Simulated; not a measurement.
Entries from a set of simulations; values are calculated unless marked as measured.

**NiTe2 monolayer (1T): the cell at rest**

The cell holds 3 atoms: 1 Ni and 2 Te. Its edges and angles: a = 3.676 Å, b = 3.676 Å, c = 30.424 Å, α = 90.0°, β = 90.0°, γ = 120.0°. Vacuum lies along c.

```xyz
3
Lattice="3.6760 0.0000 0.0000 -1.8380 3.1835 0.0000 0.0000 0.0000 30.4240" Properties=species:S:1:pos:R:3
Ni    0.0000    0.0000   10.0000
Te    0.0000    2.1223   11.3864
Te    1.8380    1.0612    8.6136
```

```
method                                       : DFT PBEsol, scalar-relativistic, plane waves, PAW
program                                      : unnamed code
settings of one run                          : cutoff 420 eV, 15×15×1 k-mesh, Methfessel-Paxton occupations, smearing width 0.15 eV
cost                                         : 4 runs, 63 s in all on 8 threads of Arm Neoverse V1, shared host (the runs of this entry)
notes                                        : This run has no spin polarisation, although Ni can carry a moment. Values taken over the cell’s volume include its vacuum. The runs are without spin polarisation, although Ni often carries a moment. Spin-orbit coupling is left out, which can matter for the heavy elements here. The starting cell was built on a prototype and not taken from a measurement.
space group after relaxation (within 0.01 Å) : P-3m1
lattice constant a                           : 3.676 Å
lattice constant b                           : 3.676 Å
area per atom                                : 3.90 Å²
```

The largest force component left is 0.0087 meV/Å, within the tolerances set. The relaxation keeps the symmetry of its start, so it says nothing on stability against lower symmetry.

[Logs are printed without paths, hosts, clocks, repeated set-up lines and the standing remarks that a program may print on its own settings, such as how far it seeks lower states.]

[Hosts, paths, dates, database ids (printed as entryN), source tags and the programs' standing remarks are cut or masked in the printed files.]
